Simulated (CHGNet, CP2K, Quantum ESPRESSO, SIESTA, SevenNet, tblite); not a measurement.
# Binding in Janus WSSe, 2 layers (53 atoms), from plane waves to learned potentials

Aim: the interaction energy between the parts of Janus WSSe, 2 layers (53 atoms) at a plane-wave level, and what other programs and methods make of it.

The results are calculated values.

**1. The structure**

The cell holds 53 atoms (18 W, 17 S and 18 Se), with edges of 9.47, 9.47 and 23.65 Å. Recipe: 2 layers of Janus WSSe (a = 3.22 Å), 3 x 3 cells, biaxial strain -2 %, every second layer slid by 0.000 of a1 + 2 a2; facing planes 3.19 Å apart; 14 Å of vacuum; 1 S removed at random; displaced by a Gaussian of 0.02 Å. Regions: layer 1, 27 atoms; layer 2, 26 atoms.

**2. The reference input**

Quantum ESPRESSO 7.5: Kohn-Sham DFT, PBE+D3(BJ), SSSP efficiency 1.3.0 pseudopotentials, plane waves. Its input, pw.in, for the unchanged cell:

```
&control
  calculation = 'scf'
  pseudo_dir = './pseudo'
  outdir = './tmp'
  disk_io = 'none'
  tprnfor = .true.
/
&system
  ibrav = 0
  nat = 53
  ntyp = 3
  ecutwfc = 45
  ecutrho = 360
  nosym = .true.
  occupations = 'smearing'
  smearing = 'fd'
  degauss = 0.003675
  vdw_corr = 'dft-d3'
  dftd3_version = 4
  dftd3_threebody = .false.
/
&electrons
  conv_thr = 2.7e-07
  electron_maxstep = 100
  mixing_beta = 0.2
  mixing_mode = 'local-TF'
  diagonalization = 'david'
/
ATOMIC_SPECIES
W 183.840 W.upf
S 32.060 S.upf
Se 78.971 Se.upf
CELL_PARAMETERS angstrom
9.46680 0.00000 0.00000
-4.73340 8.19849 0.00000
0.00000 0.00000 23.65000
ATOMIC_POSITIONS crystal
W 0.10760 0.22004 0.36799
S 0.21908 0.10991 0.43188
Se 0.22104 0.10824 0.29539
W 0.11171 0.55564 0.36787
[... 47 atom lines left out ...]
S 0.88950 0.77974 0.70446
Se 0.89118 0.77851 0.56820
K_POINTS gamma
```

```console
$ OMP_NUM_THREADS=1 mpirun -np 4 pw.x -in pw.in > output.txt
```

The job ended after 8.3 min (4 MPI ranks of Arm Neoverse V1, shared host; peak memory 5.9 GiB).

It converged with an r.m.s. force component of 0.49 eV/Å.

**3. Programs and settings**

Every level solves the same cells as single points, and levels with atom-centred bases add cells with ghost atoms. CPU time is summed over a level's finished runs, on a host shared with the other runs, so it is rough; the force column is the median over cells of the r.m.s. difference of force components from the reference.

| level | basis or training data | k-points | runs finished | CPU time | peak memory (GiB) | force difference (meV/Å) |
| --- | --- | --- | --- | --- | --- | --- |
| QE, PBE+D3(BJ) | plane waves, SSSP efficiency, 45/360 Ry | Γ | 3 of 3 | 73 min | 5.9 | reference |
| CP2K double zeta, LDA | DZVP-MOLOPT-SR, GTH-PADE potentials, 600 Ry | Γ | 5 of 5 | - | - | 352 |
| tblite GFN1-xTB | tight binding with its own dispersion term | Γ | 3 of 3 | - | - | 399 |
| CHGNet r2SCAN | trained on r2SCAN plane-wave data | - | 3 of 3 | - | - | 258 |
| SevenNet 0 | trained on PBE(+U) plane-wave data | - | 3 of 3 | - | - | 295 |

The reference's own r.m.s. force component runs from 489 to 541 meV/Å over these cells.

**4. Interaction energy**

Whole cell less its two parts, each frozen at its place in the whole and solved in the same cell at the same level, so that each level's energy zero cancels. The face is 77.61 Å²; the nearest atoms of the two parts stand 3.17 Å apart. Counterpoise: each part solved again with the other's basis functions left in place, without its atoms.

| level | interaction (eV) | per area (meV/Å²) | with counterpoise (meV/Å²) | pairwise dispersion term (meV/Å²) | the rest (meV/Å²) | net force on the upper part, outwards (eV/Å) |
| --- | --- | --- | --- | --- | --- | --- |
| QE, PBE+D3(BJ) | -1.362 | -17.5 | - | -40.1 | 22.6 | 3.44 |
| CP2K double zeta, LDA | -0.651 | -8.4 | 5.7 | - | - | 2.31 |
| tblite GFN1-xTB | -3.006 | -38.7 | - | - | - | 0.24 |
| CHGNet r2SCAN | 0.648 | 8.4 | - | - | - | 2.12 |
| SevenNet 0 | 0.808 | 10.4 | - | - | - | 2.96 |

The rest is the uncorrected interaction less the dispersion term. Worked for the reference: -55275.6038 eV for the whole, less -27802.8296 and -27471.4125 eV for the parts, leaves -1.3617 eV; over 77.61 Å² that is -17.5 meV/Å², or -0.28 J/m².

**5. Gaps**

Highest filled to lowest empty Kohn-Sham level on the runs' k-points, in eV; a dash marks partly filled levels or a spacing under 0.15 eV.

| level | whole | lower part | upper part |
| --- | --- | --- | --- |
| QE, PBE+D3(BJ) | 1.23 | 1.97 | 1.28 |
| CP2K double zeta, LDA | 1.26 | 2.04 | 1.34 |

**6. What came out**

With plane waves (PBE+D3(BJ)) the parts bind by 17.5 meV/Å² at this geometry: the dispersion term gives -40.1 and the rest 22.6 meV/Å². The reference's net force on the upper part is 3.4 eV/Å away from the lower one, so its minimum lies at another spacing. Other functionals: CP2K double zeta, LDA -8.4 (5.7 with counterpoise) meV/Å².

The learned potentials give 8.4 (CHGNet r2SCAN) and 10.4 (SevenNet 0) meV/Å². They carry no dispersion term, so the fair yardstick is the reference without it, 22.6 meV/Å² (a potential trained on r2SCAN data answers to another functional). CHGNet r2SCAN and SevenNet 0 lie over 10 meV/Å² from it. tblite GFN1-xTB gives -38.7 meV/Å², 2.2 times the reference. The gap of the whole cell runs from 1.23 to 1.26 eV over the DFT levels.

Caveats: The parts are frozen, so their deformation isn't counted. Without counterpoise, atom-centred bases tend to overbind, since each part borrows the other's functions; counterpoise can overcorrect a small basis. The parts also feel their periodic images across the vacuum, and no dipole correction is made. No level relaxed the geometry, so these aren't equilibrium binding energies. The reference samples only Γ, in a cell whose shortest periodic width is 8 Å. Spin–orbit coupling is left out, which matters for the levels of the heavy elements. The reference isn't exact: its cutoffs and mesh weren't converged further here. The learned potentials mimic data converged in k, so the sampling error of the reference's coarse mesh counts against them here, while programs on the same mesh share it. The reference has no spin polarisation, so local moments can't form. Where levels are smeared, the DFT runs use Fermi–Dirac occupations at 580 K (0.05 eV), and energies are free energies.

[Logs are printed without paths, hosts, clocks, repeated set-up lines and the standing remarks that a program may print on its own settings, such as how far it seeks lower states.]

[Hosts, paths, dates, database ids (printed as entryN), source tags and the programs' standing remarks are cut or masked in the printed files.]
